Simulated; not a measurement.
# Calculated records

## Simulated STM of Al(110)-(1x2)-Sn surface alloy

The cell holds 10 atoms: 9 Al and 1 Sn. Cell: a = 8.100 Å, b = 2.864 Å, c = 23.316 Å, α = 90.0°, β = 90.0°, γ = 90.0°. Vacuum lies along c.

```xyz
10
Lattice="8.1000 0.0000 0.0000 0.0000 2.8638 0.0000 0.0000 0.0000 23.3156" Properties=species:S:1:pos:R:3
Al    0.0000    0.0000    8.5000
Al    4.0500    0.0000    8.5000
Al    2.0250    1.4319    9.9319
Al    6.0750    1.4319    9.9319
Al    0.0000    0.0000   11.3385
Al    4.0500    0.0000   11.3716
Al    2.0529    1.4319   12.8076
Al    6.0471    1.4319   12.8076
Al    0.0000    0.0000   14.1116
Sn    4.0500    0.0000   14.5837
```

```
method                                                                : plane-wave DFT, PBE, built-in PAW; Tersoff-Hamann images (and 1 further level or step)
program                                                               : unnamed code
settings of one run                                                   : cutoff 420 eV, 8×20×1 k-mesh, smearing width 0.05 eV, surface Al(110)-(1x2)-Sn surface alloy, biases (-0.3, -1, -2, 0.3, 1, 2) V, heights (2.5, 4) Å
cost                                                                  : 4 runs, 3.3 min in all on 2 threads of Arm Neoverse V2, shared host (the runs of this entry)
notes                                                                 : The program’s warnings: xc potential rough in thin density. The in-plane cell was held at the value typed in, not relaxed. Spin-orbit coupling is left out, which matters for the bands of elements this heavy.
work function                                                         : 3.96 eV
filled states, sample bias -0.3 V, setpoint the mean density at 2.5 Å : corrugation 0.89 Å, highest over Sn
filled states, sample bias -0.3 V, setpoint the mean density at 4 Å   : corrugation 0.77 Å, highest over Sn
filled states, sample bias -1 V, setpoint the mean density at 2.5 Å   : corrugation 0.95 Å, highest over Sn
filled states, sample bias -1 V, setpoint the mean density at 4 Å     : corrugation 0.70 Å, highest over Sn
filled states, sample bias -2 V, setpoint the mean density at 2.5 Å   : corrugation 0.96 Å, highest over Sn
filled states, sample bias -2 V, setpoint the mean density at 4 Å     : corrugation 0.62 Å, highest over Sn
empty states, sample bias +0.3 V, setpoint the mean density at 2.5 Å  : corrugation 0.77 Å, highest over Sn
empty states, sample bias +0.3 V, setpoint the mean density at 4 Å    : corrugation 0.40 Å, highest over Sn
empty states, sample bias +1 V, setpoint the mean density at 2.5 Å    : corrugation 0.85 Å, highest over Sn
empty states, sample bias +1 V, setpoint the mean density at 4 Å      : corrugation 0.49 Å, highest over Sn
empty states, sample bias +2 V, setpoint the mean density at 2.5 Å    : corrugation 0.91 Å, highest over Sn
empty states, sample bias +2 V, setpoint the mean density at 4 Å      : corrugation 0.42 Å, highest over Sn
```

The bright spots lie over Sn in the filled states and over Sn in the empty states, with corrugations from 0.40 to 0.96 Å. Between 3 and 5 Å the density falls as exp(−2κz) with κ from 0.84 to 1.14 Å⁻¹, so the current drops by a factor of 5.4 to 9.9 per ångström.

[Logs are printed without paths, hosts, clocks, repeated set-up lines and the standing remarks that a program may print on its own settings, such as how far it seeks lower states.]

[Hosts, paths, dates, database ids (printed as entryN), source tags and the programs' standing remarks are cut or masked in the printed files.]
